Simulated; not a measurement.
## BaTiO3 (Barioperovskite, Amm2): zone-centre modes under pressure

Aim: how do the optical modes of BaTiO3 (Barioperovskite, Amm2) move with volume?

Calculated with an electronic-structure code; DFT LDA, scalar-relativistic, plane waves, PAW; PAW set soft_1.

Report form: the programs' logs are mostly left out.

## (1) Starting point

Symmetry: Amm2, No. 38, orthorhombic system. The conventional cell has a = 3.986 Å, b = 5.674 Å, c = 5.690 Å, α = 90.00°, β = 90.00°, γ = 90.00°. Nearest to O lie 2 Ti at 2.00 Å and 4 Ba at 2.77 to 2.92 Å. Nearest to O lie 2 Ti at 1.93 to 2.09 Å and 4 Ba at 2.81 to 2.84 Å. Ti has 6 O at 1.93 to 2.09 Å nearest. Nearest to Ba lie 12 O at 2.77 to 2.92 Å. Farther neighbours and most contacts between anions are not listed.

## (2) A rough relaxation first

The start is far from rest, so a relaxation with loose tolerances brings it close first.

input.yaml

```yaml
crystal:
  lattice:
    - [3.9855, 0.0, 0.0]
    - [0.0, 2.8369, 2.84515]
    - [0.0, -2.8369, 2.84515]
  atoms:
    - { symbol: O, position: [0.0, 0.4874, 0.4874] }
    - { symbol: O, position: [0.5, 0.50524, 0.99184] }
    - { symbol: O, position: [0.5, 0.99184, 0.50524] }
    - { symbol: Ti, position: [0.5, 0.5124, 0.5124] }
    - { symbol: Ba, position: [0.0, 0.0, 0.0] }
kpoints:
  mp_grid: { grid: [6, 6, 6] }
hamiltonian:
  xc: lda
  pseudopotentials: { kind: paw, paw: { folder: soft_1 }, xc_functional: pbe }
scf:
  occupations: { method: gaussian, width: 0.1 }
output:
  forces: true
  stress: true
  eigenvalues: true
relax:
  adjacent_minimum: "off"
  f_tol: 0.05
  max_steps: 80
  cell: { stress_tol: 0.5 }
```

The run is started by

```
$ dft run input.yaml --threads 4 --pin off --max-ram 16384MiB --backend cpu --events-out ev --progress --plain --runs-dir out
```

Run time: 20 s. Hardware: 4 threads of Arm Neoverse V1, shared host; peak memory 0.46 GiB; 78 s of CPU time.

Relaxation path:

```
step  energy less that of the first step (eV)  largest force component (eV/Å)  pressure (GPa)  volume (Å³)
   1                                   0.0000                          0.3166           -8.62        64.34
   2                                  -0.0979                          0.3951            1.17        60.94
   3                                  -0.1055                          0.2112            0.60        61.04
   4                                  -0.1100                          0.0758           -0.14        61.31
   5                                  -0.1104                          0.0763            0.00        61.28
   6                                  -0.1107                          0.0678           -0.11        61.36
   7                                  -0.1110                          0.0190            0.01        61.47
  8*                                  -0.1032                          0.0195           -0.19        61.47
```

Relaxation steps marked * repeat the geometry before them on a plane-wave basis chosen anew for their cell, so energy and pressure can jump there.

The run keeps the 4 symmetry operations that it works with, so distortions that break them were not tested.

```
conventional cell, symmetrised  before  after  change
                         a (Å)   3.986  3.922  -1.6 %
                         b (Å)   5.674  5.593  -1.4 %
                         c (Å)   5.690  5.605  -1.5 %
              volume (Å³/atom)   12.87  12.29  -4.5 %
```

The atoms that moved most (Å, as changes of fractional coordinates times the final cell):

```
atom     dx      dy      dz  length
  O2  0.000  -0.023  -0.041   0.047
  O3  0.000   0.023  -0.041   0.047
  O1  0.000   0.000   0.035   0.035
 Ba5  0.000   0.000   0.029   0.029
 Ti4  0.000   0.000   0.018   0.018
```

Final coordinates:

```xyz
5
Lattice="3.9221 0.0000 0.0000 0.0000 2.7966 2.8023 0.0000 -2.7966 2.8023" Properties=species:S:1:pos:R:3 pbc="T T T"
O     0.0000    0.0000    2.7670
O     1.9611   -1.3834    4.1539
O     1.9611    1.3834    4.1539
Ti    1.9611    0.0000    2.8900
Ba    0.0000    0.0000    0.0292
```

This step gave:

```
pressure          : -0.1874 GPa
gap on the k-mesh : 2.045 eV
volume per atom   : 12.29 Å³
```

In this step the volume went from 12.87 to 12.29 Å³/atom.

## (3) Relaxation

The cell and atoms are relaxed, since residual forces and stress would shift the frequencies.

input.yaml

```yaml
crystal:
  lattice:
    - [3.9221160917, 0.0, 0.0]
    - [0.0, 2.7965753228, 2.8022910277]
    - [0.0, -2.7965753228, 2.8022910277]
  atoms:
    - { symbol: O, position: [0.0, 0.4937021723, 0.4937021723] }
    - { symbol: O, position: [0.5, 0.4938144928, 0.9885076548] }
    - { symbol: O, position: [0.5, 0.9885076548, 0.4938144928] }
    - { symbol: Ti, position: [0.5, 0.5156455582, 0.5156455582] }
    - { symbol: Ba, position: [0.0, 0.0052101218, 0.0052101218] }
kpoints:
  mp_grid: { grid: [8, 8, 8] }
hamiltonian:
  xc: lda
  pseudopotentials: { kind: paw, paw: { folder: soft_1 }, xc_functional: pbe }
scf:
  occupations: { method: gaussian, width: 0.02 }
output:
  forces: true
  stress: true
  eigenvalues: true
relax:
  adjacent_minimum: "off"
  f_tol: 0.005
  max_steps: 80
  cell: { stress_tol: 0.05 }
```

It took 36 s on 4 threads; peak memory 0.52 GiB; 2.3 min of CPU time.

Step by step:

```
step  energy less that of the first step (eV)  largest force component (eV/Å)  pressure (GPa)  volume (Å³)
   1                                   0.0000                          0.0181           -0.19        61.47
   2                                  -0.0003                          0.0090            0.02        61.41
   3                                  -0.0004                          0.0167            0.04        61.40
   4                                  -0.0004                          0.0109            0.00        61.41
   5                                  -0.0004                          0.0442           -0.02        61.31
   6                                  -0.0005                          0.0020           -0.01        61.38
  7*                                  -0.0001                          0.0020           -0.02        61.38
```

Relaxation steps marked * repeat the geometry before them on a plane-wave basis chosen anew for their cell, so energy and pressure can jump there. Relaxation step 5 was tried and not accepted.

The run keeps the 4 symmetry operations that it works with, so distortions that break them were not tested.

```
conventional cell, symmetrised  before  after  change
                         a (Å)   3.922  3.924  +0.0 %
                         b (Å)   5.593  5.589  -0.1 %
                         c (Å)   5.605  5.598  -0.1 %
              volume (Å³/atom)   12.29  12.28  -0.1 %
```

The relaxed structure:

```xyz
5
Lattice="3.9240 0.0000 0.0000 0.0000 2.7944 2.7989 0.0000 -2.7944 2.7989" Properties=species:S:1:pos:R:3 pbc="T T T"
O     0.0000    0.0000    2.7617
O     1.9620   -1.3816    4.1521
O     1.9620    1.3816    4.1521
Ti    1.9620    0.0000    2.8831
Ba    0.0000    0.0000    0.0283
```

This step gave:

* pressure: -0.01964 GPa
* gap on the k-mesh: 2.031 eV
* volume per atom: 12.28 Å³

In this step the volume went from 12.29 to 12.28 Å³/atom.

## (4) Tight relaxation

Phonons need small forces and stress, so the relaxation is finished with tight tolerances on 8×8×8 k points.

input.yaml, the sections that differ from step 3:

```yaml
crystal:
  lattice:
    - [3.9240292155, 0.0, 0.0]
    - [0.0, 2.7944207341, 2.7989419221]
    - [0.0, -2.7944207341, 2.7989419221]
  atoms:
    - { symbol: O, position: [0.0, 0.4933427453, 0.4933427453] }
    - { symbol: O, position: [0.5, 0.4945075415, 0.9889366745] }
    - { symbol: O, position: [0.5, 0.9889366745, 0.4945075415] }
    - { symbol: Ti, position: [0.5, 0.5150396107, 0.5150396107] }
    - { symbol: Ba, position: [0.0, 0.0050534277, 0.0050534277] }
scf:
  occupations: { method: fixed }
relax:
  adjacent_minimum: "off"
  f_tol: 0.001
  max_steps: 60
  cell: { stress_tol: 0.01 }
# kpoints, hamiltonian, output: as in step 3
```

Elapsed: 30 s, on 4 threads; peak memory 0.52 GiB.

Little changed from the start: no atom moved by 0.005 Å and no cell edge by 0.1 %.

Numbers from this step:

```yaml
pressure: 7.31e-5 GPa
gap_on_the_k_mesh: 2.032 eV
```

The largest force component left is 0.52 meV/Å and the pressure is 0.000 GPa, within the tolerances set. The cell now holds 12.28 Å³/atom.

## (5) Zone-centre response at rest

The modes at rest are the reference of the series, and the response to a field gives the dielectric tensor and the Born charges.

input.yaml, the sections that differ from step 4:

```yaml
crystal:
  lattice:
    - [3.9241903916, 0.0, 0.0]
    - [0.0, 2.7940537596, 2.7989758211]
    - [0.0, -2.7940537596, 2.7989758211]
  atoms:
    - { symbol: O, position: [0.0, 0.4933467996, 0.4933467996] }
    - { symbol: O, position: [0.5, 0.4944833294, 0.988917107] }
    - { symbol: O, position: [0.5, 0.988917107, 0.4944833294] }
    - { symbol: Ti, position: [0.5, 0.5150585038, 0.5150585038] }
    - { symbol: Ba, position: [0.0, 0.0050742599, 0.0050742599] }
output:
  eigenvalues: true
phonons:
  method: dfpt
  dielectric: true
  rigid_motions: translations
  raman: true
# kpoints, hamiltonian, scf: as in step 4
# relax: removed
```

It took 7.3 min on 4 threads; peak memory 2 GiB; 28 min of CPU time.

This step gave:

* sum-rule residual before enforcement: 5.20e-5 eV/Å²
* miss of the charge sum rule: 0.001082 e
* estimated error of the dielectric tensor: 0.02669
* estimated error of the Born charges: 0.03359 e
* point group: mm2
* highest optical mode at the zone centre (no LO-TO term): 510.3 cm⁻¹
* lowest optical zone-centre mode: -68.65 cm⁻¹
* mean high-frequency dielectric constant: 6.291
* largest Born charge (third of the trace): 6.710 e
* top of the zone-centre spectrum with the field: 705.5 cm⁻¹

Without the LO-TO term. Patterns of degenerate modes are one choice out of their space. Modes at Γ, with each element's share of the kinetic energy (negative means imaginary):

```
mode  frequency (cm⁻¹)  symmetry  O %  Ti %  Ba %
   1             -68.7        B1   55    45     0
   2               0.0  acoustic   21    21    59
   3               0.0  acoustic   21    21    59
   4               0.0  acoustic   21    21    59
   5             168.8        B2   69     1    30
   6             176.0        A1   43    17    40
   7             178.8        B1   26    33    41
   8             196.8        B2   11    78    11
   9             234.6        A1   37    62     1
  10             283.3        B2  100     0     0
  11             289.2        A2  100     0     0
  12             295.6        A1  100     0     0
  13             481.4        B1   99     1     0
  14             484.9        B2  100     0     0
  15             510.3        A1  100     0     0
```

Displacements in mode 1 (-68.7 cm⁻¹), the largest set to 1:
```
O1  -1.00  0.00  0.00
O2  -0.67  0.00  0.00
O3  -0.67  0.00  0.00
Ti4  0.72  0.00  0.00
Ba5  0.02  0.00  0.00
```

Displacements in mode 8 (196.8 cm⁻¹), the largest set to 1:
```
O1   0.00 -0.34  0.00
O2   0.00 -0.37  0.09
O3   0.00 -0.37 -0.09
Ti4  0.00  1.00  0.00
Ba5  0.00 -0.22  0.00
```

Optical modes at the zone centre, without and with the macroscopic field of the longitudinal modes; each column is sorted by frequency, so a row need not hold one and the same mode. Modes with and without the field, by row:

```
rank among optical modes  no field (cm⁻¹)  q along (1, 0, 0) (cm⁻¹)  q along (0, 1, 0) (cm⁻¹)  q along (0, 0, 1) (cm⁻¹)
                       1            -68.7                     168.8                     -68.7                     -68.7
                       2            168.8                       176                       176                     168.8
                       3              176                     176.6                     178.8                     178.8
                       4            178.8                     196.8                     182.2                     185.2
                       5            196.8                     234.6                     234.6                     196.8
                       6            234.6                     283.3                     283.2                     283.3
                       7            283.3                     289.2                     289.2                     289.2
                       8            289.2                     295.6                     295.6                     295.6
                       9            295.6                     453.7                     450.3                     462.4
                      10            481.4                     484.9                     481.4                     481.4
                      11            484.9                     510.3                     510.3                     484.9
                      12            510.3                     686.4                     705.5                     700.1
```

Born charge (rows field, columns displacement) (e), principal values of the symmetric part by kind of site:

```
atom  atoms with these values    low  middle   high   mean
  O1                        1  -5.63   -2.08  -2.07  -3.26
  O2                        2  -5.22   -2.12  -2.04  -3.12
 Ti4                        1   6.26    6.78   7.09   6.71
 Ba5                        1   2.77    2.79   2.82   2.79
```

In full for O2:

```
-2.12  0.00  0.00
 0.00 -3.77  1.64
 0.00  1.53 -3.49
```

High-frequency dielectric tensor:

```
6.51 0.00 0.00
0.00 6.31 0.00
0.00 0.00 6.05
```

Transverse modes; imaginary modes are left out. Lines of the infrared spectrum (strongest = 100):

```
position (cm⁻¹)  label  relative intensity
            169     B2                  65
            176     A1                  17
            179     B1                 3.2
            197     B2                  75
            235     A1                 100
            283     B2                 0.2
            289     A2                 0.0
            296     A1                 0.1
            481     B1                  10
            485     B2                  15
            510     A1                  18
```

Activity x (w_L - w)^4 (n + 1)/w, 532 nm, 300 K; imaginary modes are left out; the tensors are static ones, while 532 nm light lies above the computed direct gap, where resonance would change the heights; modes without the macroscopic field alone. Raman lines, with heights relative to the strongest:

```
position (cm⁻¹)  label  relative intensity
            169     B2                  10
            176     A1                 3.0
            179     B1                 0.0
            197     B2                  28
            235     A1                 100
            283     B2                 0.0
            289     A2                 0.9
            296     A1                 1.1
            481     B1                 0.4
            485     B2                 2.5
            510     A1                  20
```

Before it was imposed, the acoustic sum rule was missed by 5.2e-5 eV/Å² and the charge sum rule by 0.0011 e. Small misses are needed for a sound result but don't prove that mesh and cutoff are converged. The lowest optical mode is imaginary, 68.7i cm⁻¹, so the energy falls along it.

## (6) Relaxation of a member: 1.06 times the volume at rest

The cell is set to 1.06 times the volume at rest, and shape and atoms relax at that volume.

input.yaml, the sections that differ from step 5:

```yaml
crystal:
  lattice:
    - [3.9669052705, 0.0, 0.0]
    - [0.0, 2.8564917713, 2.8708138525]
    - [0.0, -2.8564917713, 2.8708138525]
  atoms:
    - { symbol: O, position: [0.0, 0.4900006973, 0.4900006973] }
    - { symbol: O, position: [0.5, 0.4934511718, 0.9815648504] }
    - { symbol: O, position: [0.5, 0.9815648504, 0.4934511718] }
    - { symbol: Ti, position: [0.5, 0.5226918507, 0.5226918507] }
    - { symbol: Ba, position: [0.0, 0.0091714294, 0.0091714294] }
output:
  forces: true
  stress: true
  eigenvalues: true
relax:
  adjacent_minimum: "off"
  f_tol: 0.001
  max_steps: 60
  cell: { stress_tol: 0.01, fix: [volume] }
# kpoints, hamiltonian, scf: as in step 5
# phonons: removed
```

The job ended after 53 s (4 threads; peak memory 0.53 GiB).

The steps of the relaxation:

```
step  energy less that of the first step (eV)  largest force component (eV/Å)  pressure (GPa)  volume (Å³)
   1                                   0.0000                          0.1881           -7.92        65.06
   2                                  -0.0008                          0.2416           -7.69        65.06
   3                                  -0.0022                          0.1894           -7.49        65.06
   4                                  -0.0042                          0.0548           -6.82        65.06
   5                                  -0.0045                          0.0310           -6.77        65.06
   6                                  -0.0046                          0.0164           -6.67        65.06
   7                                  -0.0046                          0.0004           -6.72        65.06
  8*                                  -0.0047                          0.0004           -6.72        65.06
   9                                  -0.0047                          0.0003           -6.71        65.06
 10*                                  -0.0047                          0.0003           -6.71        65.06
```

Relaxation steps marked * repeat the geometry before them on a plane-wave basis chosen anew for their cell, so energy and pressure can jump there.

Forces are held to the 4 operations that the run works with; a distortion that breaks them can't arise in this run.

```
conventional cell, symmetrised  before  after  change
                         a (Å)   3.967  3.944  -0.6 %
                         b (Å)   5.713  5.723  +0.2 %
                         c (Å)   5.742  5.764  +0.4 %
              volume (Å³/atom)   13.01  13.01  -0.0 %
```

The atoms that moved most (Å, as changes of fractional coordinates times the final cell):

```
atom     dx      dy      dz  length
 Ti4  0.000   0.000   0.019   0.019
  O3  0.000  -0.010  -0.011   0.015
  O2  0.000   0.010  -0.011   0.015
 Ba5  0.000   0.000   0.013   0.013
  O1  0.000   0.000  -0.010   0.010
```

Final coordinates:

```xyz
5
Lattice="3.9444 0.0000 0.0000 0.0000 2.8616 2.8821 0.0000 -2.8616 2.8821" Properties=species:S:1:pos:R:3 pbc="T T T"
O     0.0000    0.0000    2.8144
O     1.9722   -1.3867    4.2402
O     1.9722    1.3867    4.2402
Ti    1.9722    0.0000    3.0316
Ba    0.0000    0.0000    0.0659
```

This step gave:

```
pressure          : -6.705 GPa
gap on the k-mesh : 2.304 eV
volume per atom   : 13.01 Å³
```

The largest force component left is 0.29 meV/Å, at a pressure of -6.71 GPa.

(Part 1 of 2 ends here.)

[Logs are printed without paths, hosts, clocks, repeated set-up lines and the standing remarks that a program may print on its own settings, such as how far it seeks lower states.]

[Hosts, paths, dates, database ids (printed as entryN), source tags and the programs' standing remarks are cut or masked in the printed files.]
